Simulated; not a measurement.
# From the built cell to a ladder of functionals: rock-salt CaO, displaced supercell

Aim: a relaxed structure, and a measure of how much its gap and residual forces hang on the functional.

Main program and level: unnamed code; Kohn-Sham DFT, PBE, PAW set soft_1, plane waves; other functionals as single points.

### Step 1. The structure

The cell holds 64 atoms: 32 Ca and 32 O. Cell: a = 9.622 Å, b = 9.622 Å, c = 9.622 Å, α = 90.0°, β = 90.0°, γ = 90.0°. Rock-salt CaO (a = 4.811 A), 2 x 2 x 2 conventional cells; every coordinate displaced by a Gaussian of 0.05 A.

### Step 2. Running it

ASE makes the structure inside the script; the seeds are typed, so the same atoms come back each time. The cell is 9.6 Å or more across in its periodic directions, and the Γ point alone is taken as a first sampling. Occupations are fixed because a gap is expected. The PAW files are read from a folder beside the script (unnamed code's set soft_1), and the density starts from superposed atoms. These files were made with PBE and serve the other functionals as an approximation. No cutoff is typed, so the potentials' recommended one is used (420 eV). Relaxations have a force tolerance of 0.05 eV/Å and at most 150 steps, at fixed cell. Other functionals then run as single points, where residual forces and pressure hint at how far their own minimum lies, scaled by the stiffness.

study.py reads:

```python
import time
import numpy as np
from ase.build import bulk
from ase.neighborlist import neighbor_list
import dft as az

u = bulk('CaO', 'rocksalt', a=4.811, cubic=True)
atoms = u.repeat([2, 2, 2])
atoms.rattle(0.05, seed=50651)
atoms.wrap()
bond_cut = {('Ca', 'O'): 2.93}  # longest bond (A)
print("formula", atoms.get_chemical_formula(mode="reduce") if len(atoms) < 20 else atoms.get_chemical_formula())
print("cell (A, deg)", np.round(atoms.cell.cellpar(), 3))

def setup(atoms):
    return (
        az.Crystal.from_ase(atoms)
        .calculation()
        .functional("pbe")
        .pseudopotentials("paw", paw={"folder": "./paw"}, xc_functional="pbe")
        .kpoints(1, 1, 1)
        .occupations("fixed")
    )

def relaxed(atoms):
    steps = []
    calc = setup(atoms).relax(force_tolerance=0.05, max_steps=150).forces()
    keep = lambda event: steps.append(event["data"]) if event["event"] == "relax_step" and event["data"].get("accepted", True) else None
    try:
        az.Session.from_yaml(calc.to_yaml()).plan(threads=4).execute(on_event=keep)
    except az.NonConvergedError as error:
        print("relaxation stopped at the step limit:", str(error).split(". ")[0])
    final = atoms.copy()
    final.set_cell(steps[-1].get("cell_ang", atoms.cell))
    final.positions = steps[-1]["positions_ang"]
    print(f"{len(steps)} steps, energy change {steps[-1]['lagrangian_ev'] - steps[0]['lagrangian_ev']:+.3f} eV, largest force component {steps[-1]['allowed_force_max_ev_ang']:.3f} eV/A", flush=True)
    return final

def gap_of(report):
    e = np.concatenate(report["eigenvalues_ev"]); f = np.concatenate(report["occupations"])
    f = f / f.max()  # a half-filled level counts on both sides, so the gap is then zero
    return e[f > 0.3].max(), e[f < 0.7].min()

free = atoms.copy()
free.set_constraint()
before = setup(free).forces().band_table().stress().run(threads=4).report
start = time.time()
final = relaxed(atoms)
final.set_constraint()
print(f"relaxation took {time.time() - start:.0f} s; cell now", final.cell.cellpar().round(3))
after = setup(final).forces().band_table().stress().run(threads=4).report
print("              F (eV/atom)  largest force  gap (eV)  P (GPa)")
for name, r in (("as built", before), ("relaxed", after)):
    homo, lumo = gap_of(r)
    print(f"{name:12s} {r['free_energy_ev'] / len(atoms):12.5f} {np.linalg.norm(r['forces_ev_ang'], axis=1).max():14.3f} {max(lumo - homo, 0):9.3f} {np.trace(r['stress_gpa']) / 3:8.2f}")

def bonds(a):
    i, j, d = neighbor_list("ijd", a, bond_cut)
    pair = np.array(["-".join(sorted(p)) for p in zip(np.array(a.symbols)[i], np.array(a.symbols)[j])])
    return {str(p): (int((pair == p).sum() // 2), round(float(d[pair == p].mean()), 3), round(float(d[pair == p].std()), 3)) for p in sorted(set(pair))}

print("bonds as built (count, mean, spread):", bonds(atoms))
print("bonds relaxed:                       ", bonds(final))
print("other functionals on the relaxed geometry")
print("    functional  rms force (eV/A)  gap (eV)  P (GPa)  time (s)")
for xc, vdw in [("pbesol", None), ("revpbe", "d3bj"), ("rpbe", None), ("pbe0", None)]:
    start = time.time()
    try:
        r = setup(final).functional(xc, dispersion=vdw or 'none').forces().band_table().stress().run(threads=4).report
    except az.DftError as error:
        print(xc, 'failed:', str(error)[:110])
        continue
    homo, lumo = gap_of(r)
    print(f"{xc + ('+' + vdw if vdw else ''):>14s} {np.sqrt(np.mean(np.square(r['forces_ev_ang']))):17.3f} {max(lumo - homo, 0):9.3f} {np.trace(r['stress_gpa']) / 3:8.2f} {time.time() - start:9.1f}", flush=True)
```

Command:

```sh
> python study.py
```

The program printed:

```text
formula Ca32O32
cell (A, deg) [ 9.622  9.622  9.622 90.    90.    90.   ]
DeckWarning: basis.ecutwfc = 420 eV, auto-derived from the records' recommended cutoffs: set by Ca (normal level)
4 steps, energy change -1.460 eV, largest force component 0.010 eV/A
relaxation took 18 s; cell now [ 9.622  9.622  9.622 90.    90.    90.   ]
              F (eV/atom)  largest force  gap (eV)  P (GPa)
as built      -1193.79867          1.394     3.441     2.95
relaxed       -1193.82148          0.010     3.591     2.38
bonds as built (count, mean, spread): {'Ca-O': (192, 2.407, 0.061)}
bonds relaxed:                        {'Ca-O': (192, 2.406, 0.002)}
other functionals on the relaxed geometry
    functional  rms force (eV/A)  gap (eV)  P (GPa)  time (s)
        pbesol             0.004     3.491    -1.93       6.4
   revpbe+d3bj             0.004     3.675    -0.87       8.1
          rpbe             0.004     3.701     6.15       8.5
DeckWarning: output.stress: scf.convergence.dr2_threshold = 1e-7 eV (the SCF's general default) is looser than the 1.6e-9 eV advised for a printed stress (1e-10 eV for each atom of the cell: 64, of which 16 are counted) [...]
DeckWarning: output.stress: scf.exx.energy_threshold = 1e-6 eV is looser than the 1.6e-7 eV advised for a stress under a hybrid functional (1e-8 eV for each atom of the cell: 64, of which 16 are counted) [...]
          pbe0             0.005     6.034    -0.03     142.2
```

It took 3.3 min on 4 threads of Arm Neoverse V2, shared host; peak memory 2.6 GiB; 13 min of CPU time.

### Step 3. Looking at the results

The atoms that moved most (Å):

| atom | dx | dy | dz | length |
| --- | --- | --- | --- | --- |
| O40 | -0.093 | -0.103 | 0.001 | 0.139 |
| Ca15 | 0.122 | 0.057 | -0.004 | 0.134 |
| Ca21 | -0.031 | 0.127 | -0.006 | 0.131 |
| O28 | -0.071 | -0.093 | -0.058 | 0.130 |
| Ca3 | -0.009 | 0.112 | 0.058 | 0.126 |
| Ca51 | -0.002 | 0.006 | 0.120 | 0.120 |
| O34 | -0.001 | -0.073 | 0.094 | 0.119 |
| Ca19 | -0.025 | -0.105 | 0.038 | 0.115 |

These labels count atoms from 1, where the script counts from 0.

### Step 4. Outcome

* energy gained by relaxing: 22.8 meV/atom
* largest force: 1.4 → 0.010 eV/Å
* gap on the mesh: 3.44 → 3.59 eV
* pressure: 2.95 → 2.38 GPa
* residual force on the relaxed geometry: 0.0035 eV/Å (PBEsol) to 0.0045 eV/Å (PBE0)
* gap under the other functionals: 3.49 eV (PBEsol) to 6.03 eV (PBE0)
* pressure under the other functionals: -1.9 GPa (PBEsol) to 6.1 GPa (RPBE), against 2.4 GPa for the relaxing one

What this shows: Relaxing lowers the energy by 22.8 meV/atom over 4 accepted steps, the start counted, which includes undoing the random displacements of the start. Mean bond lengths within the typed cutoffs (spread in brackets): Ca-O 2.407 (0.061) → 2.406 (0.002) Å. Relaxing widens the gap by 0.15 eV. The other functionals leave residual forces of 0.0045 eV/Å r.m.s. or less, well under the tolerance of the relaxation, so their own minima lie close in the atomic positions; where symmetry fixes the sites that holds for any functional. The other functionals move the gap by up to 2.4 eV, against 0.15 eV for the relaxation. Part of the relaxation's effect on the gap and on the spread of bonds only undoes the random displacements. Unless the band edges fold onto the sampled k-points, the gap at this level is narrower than the printed one, by up to an eV in wide bands, and a small gap may close. Local and semilocal functionals put gaps too low. The files' partial waves and projectors were made with PBE, which enters the differences between functionals. The hybrid runs on one k-point, and its convergence with cell size wasn't tested, so its results are rough. The k-sampling is coarse for a crystal this narrow and wasn't tested: pressures can be off by a GPa or more, gaps can be off by tenths of an eV or more and small forces by their own size; differences on the same mesh are the more reliable part, a hybrid's apart. Notices that the program raised in these runs, those on memory apart: stress exchange threshold loose and stress SCF threshold loose.

[Logs are printed without paths, hosts, clocks, repeated set-up lines and the standing remarks that a program may print on its own settings, such as how far it seeks lower states.]

[Hosts, paths, dates, database ids (printed as entryN), source tags and the programs' standing remarks are cut or masked in the printed files.]

[Scripts of this kind were picked in part by their result: those with far moves, changed bonds, near-zero gaps or large misses at database cells are mostly left out.]
